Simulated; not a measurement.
## Ga3As2P (zincblende [001] superlattice): band gap by G0W0 on PBEsol

How far does one-shot GW move the PBEsol gap of Ga3As2P (zincblende [001] superlattice)?

Calculated with an electronic-structure code; PBEsol, then G0W0 on it, plane waves, PAW.

This is a report of a sequence of runs, with most program output left out.

## 1. The starting structure

The cell holds 12 atoms: 6 Ga, 4 As and 2 P. Cell: a = 3.953 Å, b = 3.953 Å, c = 16.719 Å, α = 90.0°, β = 90.0°, γ = 90.0°. It derives from GaAs. Regions: GaAs, 8 atoms (4 Ga and 4 As); GaP, 4 atoms (2 Ga and 2 P). The structure's axis is c.

The structure was relaxed with PBEsol. The runs that relaxed it are not among those shown.

The logs state that the PAW files were generated under PBE.

## 2. Bands along the symmetry lines

Levels along a band path and on the mesh show where this functional puts the band edges.

This step: DFT, PBEsol, plane waves, PAW; PAW set soft_1.

Contents of input.yaml:

```yaml
crystal:
  lattice:
    - [3.9526667531, 0.0, 0.0]
    - [0.0, 3.9526667531, 0.0]
    - [0.0, 0.0, 16.7187632196]
  atoms:
    - { symbol: Ga, position: [0.0, 0.0, 0.0395351084] }
    - { symbol: As, position: [0.5, 0.0, 0.1249220021] }
    - { symbol: Ga, position: [0.5, 0.5, 0.2101910291] }
    - { symbol: As, position: [0.0, 0.5, 0.2956087313] }
    - { symbol: Ga, position: [0.0, 0.0, 0.381024283] }
    - { symbol: As, position: [0.5, 0.0, 0.4664398346] }
    - { symbol: Ga, position: [0.5, 0.5, 0.5518575369] }
    - { symbol: As, position: [0.0, 0.5, 0.6371265638] }
    - { symbol: Ga, position: [0.0, 0.0, 0.7225134575] }
    - { symbol: P, position: [0.5, 0.0, 0.8017342396] }
    - { symbol: Ga, position: [0.5, 0.5, 0.881024283] }
    - { symbol: P, position: [0.0, 0.5, 0.9603143264] }
kpoints:
  mp_grid: { grid: [6, 6, 2] }
  band_path:
    path:
      - [[0.0, 0.0, 0.0], [0.0, 0.5, 0.0], [0.5, 0.5, 0.0], [0.0, 0.0, 0.0], [0.0, 0.0, 0.5], [0.0, 0.5, 0.5], [0.5, 0.5, 0.5], [0.0, 0.0, 0.5]]
      - [[0.0, 0.5, 0.0], [0.0, 0.5, 0.5]]
      - [[0.5, 0.5, 0.0], [0.5, 0.5, 0.5]]
    npoints: 10
hamiltonian:
  xc: pbesol
  pseudopotentials: { kind: paw, paw: { folder: soft_1 }, xc_functional: pbe }
scf:
  occupations: { method: fermi_dirac, width: 0.02 }
  n_extra_bands: 8
output:
  eigenvalues: true
  write_density: true
  write_potential: true
  elf: true
  volumetric_format: npy
```

The run is started by

```sh
$ dft run input.yaml --threads 2 --pin off --max-ram 73728MiB --backend cuda --events-out ev --progress --plain --runs-dir out --devices 1 --max-vram 13GiB
```

It took 11 s on 1 × NVIDIA H100 80GB HBM3 (shared by 6 runs) with 2 threads of AMD EPYC 7R13 (Zen 3), shared host; peak memory 1.1 GiB; 13 s of CPU time.

This step gave:

```yaml
filled_bands: 74
gap: 0.8228 eV
valence_top_at: Γ
conduction_bottom_at: Γ
least_direct_gap: 0.8228 eV
```

Over mesh and path the gap is 0.823 eV, direct, at k = Γ.

Electronic bands along the path, in eV, zero at the top of the highest nominally filled band:

| point | band 71 | band 72 | band 73 | band 74 | band 75 | band 76 | band 77 | band 78 |
| --- | --- | --- | --- | --- | --- | --- | --- | --- |
| Γ | -0.96 | -0.04 | 0.00 | 0.00 | 0.82 | 1.21 | 1.27 | 1.56 |
| halfway | -0.87 | -0.85 | -0.83 | -0.26 | 1.60 | 1.67 | 1.83 | 2.31 |
| X | -1.06 | -1.05 | -1.02 | -1.01 | 1.66 | 1.66 | 1.74 | 1.74 |
| halfway | -2.03 | -2.03 | -1.97 | -1.97 | 2.29 | 2.30 | 2.48 | 2.49 |
| M | -2.72 | -2.72 | -2.72 | -2.72 | 1.37 | 1.37 | 1.60 | 1.60 |
| halfway | -1.74 | -1.72 | -1.21 | -1.18 | 1.94 | 2.93 | 2.98 | 3.16 |
| Γ | -0.96 | -0.04 | 0.00 | 0.00 | 0.82 | 1.21 | 1.27 | 1.56 |
| halfway | -0.70 | -0.47 | -0.08 | -0.08 | 1.18 | 1.25 | 1.27 | 1.64 |
| Z | -0.47 | -0.47 | -0.23 | -0.23 | 1.17 | 1.26 | 1.75 | 1.81 |
| halfway | -0.92 | -0.89 | -0.60 | -0.35 | 1.73 | 1.83 | 1.85 | 2.16 |
| R | -1.06 | -1.05 | -1.01 | -1.01 | 1.09 | 1.09 | 2.40 | 2.41 |
| halfway | -2.21 | -2.19 | -1.99 | -1.99 | 2.11 | 2.12 | 2.22 | 2.23 |
| A | -2.97 | -2.94 | -2.90 | -2.90 | 1.84 | 1.84 | 1.99 | 1.99 |
| halfway | -1.53 | -1.52 | -1.25 | -1.24 | 2.51 | 2.52 | 2.74 | 2.78 |
| Z | -0.47 | -0.47 | -0.23 | -0.23 | 1.17 | 1.26 | 1.75 | 1.81 |
| jump to X | -1.06 | -1.05 | -1.02 | -1.01 | 1.66 | 1.66 | 1.74 | 1.74 |
| halfway | -1.06 | -1.05 | -1.01 | -1.01 | 1.28 | 1.28 | 2.14 | 2.15 |
| R | -1.06 | -1.05 | -1.01 | -1.01 | 1.09 | 1.09 | 2.40 | 2.41 |
| jump to M | -2.72 | -2.72 | -2.72 | -2.72 | 1.37 | 1.37 | 1.60 | 1.60 |
| halfway | -2.80 | -2.79 | -2.78 | -2.78 | 1.51 | 1.51 | 1.75 | 1.75 |
| A | -2.97 | -2.94 | -2.90 | -2.90 | 1.84 | 1.84 | 1.99 | 1.99 |

Electrostatic potential energy in the ca plane at fractional y = 0.000, with atoms of Ga and As and P within 0.2 Å of it. With pseudopotentials it is smooth inside the atoms' cores, unlike the true potential.

Ten even steps from '0' (-13 eV) to '9' (38 eV), each cell a mean:
```
49942444444444249942444444444249942444444442
23323344444444323323344444444323323344444443
33332113444444433332113444444433332123444444
44311320344444444321320344444444310001344444
44314971244444444313981244444444300000344444
44312751244444444312751244444444310000344444
44320101344444444320101344444444320002444444
22223233444444422223233444444422223334444444
26622444444444326632444444444326622444444442
59952444444444259962444444444259952444444442
```
Columns run along c (16.7 Å; values clipped at the 3rd and 97th percentile), rows up along a (4.0 Å). Atoms in or near the plane, at fractional coordinates: Ga at (0.04, 0.00), As at (0.12, 0.50), Ga at (0.38, 0.00), As at (0.47, 0.50), Ga at (0.72, 0.00), P at (0.80, 0.50).

Valence density in the ca plane at fractional y = 0.000, with atoms of Ga and As and P within 0.2 Å of it. It is the smooth field of the valence electrons, not physical close to the nuclei.

Values in e/Å³, 6 rows by 16 columns, each cell a mean:
```
 7  1  0  0  0  2  6  0  0  0  0  7  1  0  0  0
 0  1  1  0  0  0  0  1  0  0  0  0  1  0  0  0
 0  6 11  0  0  0  0 15  1  0  0  0  1  0  0  0
 0  3  6  0  0  0  0  8  1  0  0  0  1  0  0  0
 1  1  0  0  0  0  1  0  0  0  0  1  1  0  0  0
14  2  0  0  0  3 12  0  0  0  0 14  1  0  0  0
```
Columns run along c (16.7 Å), rows up along a (4.0 Å). Atoms in or near the plane, at fractional coordinates: Ga at (0.04, 0.00), As at (0.12, 0.50), Ga at (0.38, 0.00), As at (0.47, 0.50), Ga at (0.72, 0.00), P at (0.80, 0.50).

## 3. One-shot GW

G0W0 replaces the xc potential by a self-energy built once from the orbitals of the start. Levels are corrected in the window of bands that the input names, at points of the mesh.

This step: G0W0 on PBEsol, plane waves, PAW; PAW set soft_1.

input.yaml, the sections that differ from step 2:

```yaml
kpoints:
  mp_grid: { grid: [4, 4, 2] }
scf:
  occupations: { method: fixed }
gw:
  n_empty_bands: 1089
  ecut_chi: 150.0
  qp_bands: [v4, c4]
  qp_kpoints: band_edges
  screening: { model: contour_deformation }
# crystal, hamiltonian: as in step 2
# output: removed
```

Elapsed: 1.8 min, on 1 × NVIDIA H100 80GB HBM3 (shared by 6 runs) with 2 threads; peak memory 4.7 GiB; 3.1 min of CPU time.

This step gave:

| Quantity | Value |
| --- | --- |
| bands summed | 1163 |
| RPA ε∞ on this mesh (eigenvalues) | 19.46, 25.14, 25.14 |
| plane waves in the screening matrix | 1053 |
| q-points in the mesh | 32 |
| G0W0 gap over the corrected points | 1.647 eV |
| k of the valence top | 0, 0, 0 |
| k of the conduction bottom | 0, 0, 0 |
| starting gap on the mesh | 0.8161 eV |
| Z at the valence top | 0.7629 |
| Z at the conduction bottom | 0.7753 |
| least direct G0W0 gap over the corrected points | 1.647 eV |

Over 8 of 12 irreducible mesh points the G0W0 gap is 1.647 eV, direct, at k = Γ. The PBEsol gap of this run on the mesh is 0.816 eV. The two states that bound the G0W0 gap lie that far apart at the start, so the correction of the gap is 1.647 − 0.816 = +0.831 eV. The start of this run differs from the step before in mesh (6×6×2 and 4×4×2).

Labels follow the order of the start: v1 is the top filled band, c1 the lowest empty one; levels that stay degenerate share a row, the window can cut a multiplet, doubted levels are not marked in this list, bands outside the window were not corrected, and the list may be a part of the corrected levels. The levels before and after the correction (eV, zero at the valence-band top of each column):

|  | conduction bottom | valence top |
| --- | --- | --- |
| Kohn-Sham | 0.82 | 0.00 |
| G0W0 | 1.65 | 0.00 |

|  | level | occupation | energy (eV) |
| --- | --- | --- | --- |
| Kohn-Sham | Γ v4 | 2 | -0.963 |
| Kohn-Sham | Γ v3 | 2 | -0.044 |
| Kohn-Sham | Γ v2-v1 | 2 | 0.000 |
| Kohn-Sham | Γ c1 | 0 | 0.816 |
| Kohn-Sham | Γ c2 | 0 | 1.200 |
| Kohn-Sham | Γ c3 | 0 | 1.258 |
| Kohn-Sham | Γ c4 | 0 | 1.551 |
| G0W0 | Γ v4 | 2 | -0.980 |
| G0W0 | Γ v3 | 2 | -0.006 |
| G0W0 | Γ v2-v1 | 2 | 0.000 |
| G0W0 | Γ c1 | 0 | 1.647 |
| G0W0 | Γ c2 | 0 | 1.842 |
| G0W0 | Γ c3 | 0 | 1.814 |
| G0W0 | Γ c4 | 0 | 2.139 |

The parts of the quasiparticle energy for the two states that bound the G0W0 gap, in eV on the run's own scale (QP = start + Σx + Σc − Vxc, with Σc at the quasiparticle energy):

| edge | k | band | start | Σx | Σc | Vxc | Z | QP |
| --- | --- | --- | --- | --- | --- | --- | --- | --- |
| valence top | Γ | 73 | 7.615 | −16.979 | 1.067 | −15.401 | 0.763 | 7.103 |
| conduction bottom | Γ | 75 | 8.431 | −11.777 | −3.771 | −15.867 | 0.775 | 8.749 |

## 4. Spin-orbit coupling in PBEsol

This run has two-component orbitals with spin-orbit coupling.

This step: DFT, PBEsol with spin-orbit coupling, plane waves, PAW; PAW set soft_1.

input.yaml: that of step 3 with these lines changed.

```diff
@@ -19,13 +19,22 @@
 kpoints:
-  mp_grid: { grid: [4, 4, 2] }
+  mp_grid: { grid: [6, 6, 2] }
+  band_path:
+    path:
+      - [0.0, 0.0, 0.0]
+      - [0.0, 0.5, 0.0]
+      - [0.5, 0.5, 0.0]
+      - [0.0, 0.0, 0.5]
+      - [0.0, 0.5, 0.5]
+      - [0.5, 0.5, 0.5]
+    npoints: 1
 hamiltonian:
   xc: pbesol
-  pseudopotentials: { kind: paw, paw: { folder: soft_1 }, xc_functional: pbe }
+  pseudopotentials: { kind: paw_fr, paw: { folder: soft_1 }, xc_functional: pbe }
 scf:
-  occupations: { method: fixed }
-gw:
-  n_empty_bands: 1089
-  ecut_chi: 150.0
-  qp_bands: [v4, c4]
-  qp_kpoints: band_edges
-  screening: { model: contour_deformation }
+  occupations: { method: fermi_dirac, width: 0.02 }
+  n_extra_bands: 16
+magnetization:
+  noncollinear: true
+  spin_orbit: true
+output:
+  eigenvalues: true
```

It took 12 s on 1 × NVIDIA H100 80GB HBM3 (shared by 6 runs) with 2 threads; peak memory 1.2 GiB.

Numbers from this step:

| Quantity | Value |
| --- | --- |
| gap | 0.7309 eV |
| valence top at | Γ |
| conduction bottom at | Γ |
| least direct gap | 0.7309 eV |

Over mesh and listed points the gap is 0.731 eV, direct, at k = Γ. PBEsol+SOC against PBEsol: 0.731 − 0.823 = −0.092 eV, with the same mesh, set of files (read in its fully relativistic form for the spin-orbit run) and cutoff, and both edges at the same k points. The spin-orbit run sees mesh and listed points alone, so its gap is an upper bound: the coupling can move an edge off these points, the more so as this crystal has no centre of inversion, and the change over the zone, its sign included where it is small, is not known.

## 5. The runs together

Each gap is the least one over the points named; times are wall times on shared hosts, not benchmarks. A G0W0 time includes the run's own self-consistent start. Runs with listed points see these and the mesh alone, so an edge that moves elsewhere is missed. Rows marked * are further runs, not shown as steps, whose inputs differ from the G0W0 step on the same start in the columns given; solver thresholds can differ too.

| level | mesh | files, cutoff | bands summed, screening | points | gap (eV) | valence top | conduction bottom | least direct gap (eV) | time |
| --- | --- | --- | --- | --- | --- | --- | --- | --- | --- |
| PBEsol | 6×6×2 | soft_1 PAW, 420 eV | - | mesh and path | 0.823 | Γ | Γ | 0.823 | 11 s |
| PBEsol+SOC | 6×6×2 | soft_1 PAW, 420 eV | - | mesh and listed points | 0.731 | Γ | Γ | 0.731 | 12 s |
| G0W0@PBEsol* | 4×4×2 | soft_1 PAW, 420 eV | 349, 60 eV | 8 of 12 irreducible mesh points | 1.611 | Γ | Γ | 1.611 | 18 s |
| G0W0@PBEsol | 4×4×2 | soft_1 PAW, 420 eV | 1163, 150 eV | 8 of 12 irreducible mesh points | 1.647 | Γ | Γ | 1.647 | 1.8 min |

## 6. Results

| Property | Result |
| --- | --- |
| PBEsol gap over mesh and path | 0.823 eV, direct, at k = Γ |
| G0W0@PBEsol gap over 8 of 12 irreducible mesh points | 1.647 eV, direct, at k = Γ |
| PBEsol+SOC gap over mesh and listed points | 0.731 eV |
| GW settings | 4×4×2 mesh, 1089 empty bands, screening to 150 eV, PAW set soft_1 files |
| known limits | finite bands, screening cutoff and k mesh; no spin-orbit coupling in G0W0; d shells not analysed; large ε∞ on the G0W0 mesh |

**Reading.** Over 8 of 12 irreducible mesh points the G0W0 gap is 1.647 eV, direct, at k = Γ. The PBEsol gap of this run on the mesh is 0.816 eV. The two states that bound the G0W0 gap lie that far apart at the start, so the correction of the gap is 1.647 − 0.816 = +0.831 eV. The valence state moves by 7.103 − 7.615 = −0.512 eV and the conduction state by 8.749 − 8.431 = +0.318 eV, on the run's own scale; with 349 bands the edge states move by −0.110 and +0.244 eV, so the split between the edges depends on the bands and cutoff. Both edges that PBEsol shows over mesh and path lie at k points where levels were corrected. Levels at other points were not corrected, so a lower G0W0 gap elsewhere in the zone is not ruled out. From 349 bands and 60 eV to 1163 bands and 150 eV the gap moves by 1.647 − 1.611 = +0.036 eV; bands and screening cutoff rise together, so their parts are not told apart. The states that bound the gap change along the series, so no limit is drawn and it is not known. PBEsol+SOC against PBEsol: 0.731 − 0.823 = −0.092 eV, with the same mesh, set of files (read in its fully relativistic form for the spin-orbit run) and cutoff, and both edges at the same k points. The spin-orbit run sees mesh and listed points alone, so its gap is an upper bound: the coupling can move an edge off these points, the more so as this crystal has no centre of inversion, and the change over the zone, its sign included where it is small, is not known. What spin-orbit coupling does to the G0W0 levels was not computed, so no sum with the G0W0 gap is formed. The G0W0 runs are scalar-relativistic. One-shot GW is known to converge slowly in bands for compounds with shallow d shells. The cell holds Ga; the filling of the d shell and its place against the gap were not analysed here. The largest eigenvalue of the RPA ε∞ is large: 25 in G0W0@PBEsol (4×4×2, 1163 bands) and 25 in G0W0@PBEsol (4×4×2, 349 bands). A coarse mesh can overstate it where a direct gap is narrow; the runs shown don't test that. No pair of G0W0 runs that differ in the mesh alone is shown (4×4×2 is a supercell whose nearest images lie 16 Å apart), so the error from the mesh is not known here. G0W0 is shown with one set of atomic data (soft_1 PAW), so the error from the files is not known here.

[Paths, hosts, dates, memory and timing lines, banners, echoed tables and standing remarks are left out of the program output.]

[Logs are printed without paths, hosts, clocks, repeated set-up lines and the standing remarks that a program may print on its own settings, such as how far it seeks lower states.]

[Runs of the session that timed out or met a known fault of the program may be left out.]

[Cells called generated may have been cut or substituted from an entry of the Crystallography Open Database or the Materials Project.]

[Hosts, paths, dates, database ids (printed as entryN), source tags and the programs' standing remarks are cut or masked in the printed files.]

[Where an RPA ε∞ is given, it is that of the G0W0 mesh and is not shown converged in it. Names of k-points follow the symmetry that the program found, which can be lower than the space group named. Band edges on a path are those of the sampled points; other points can move an edge, and change direct to indirect where valleys lie close.]

[Hybrid gaps are those of their k-mesh and are not shown converged in it.]
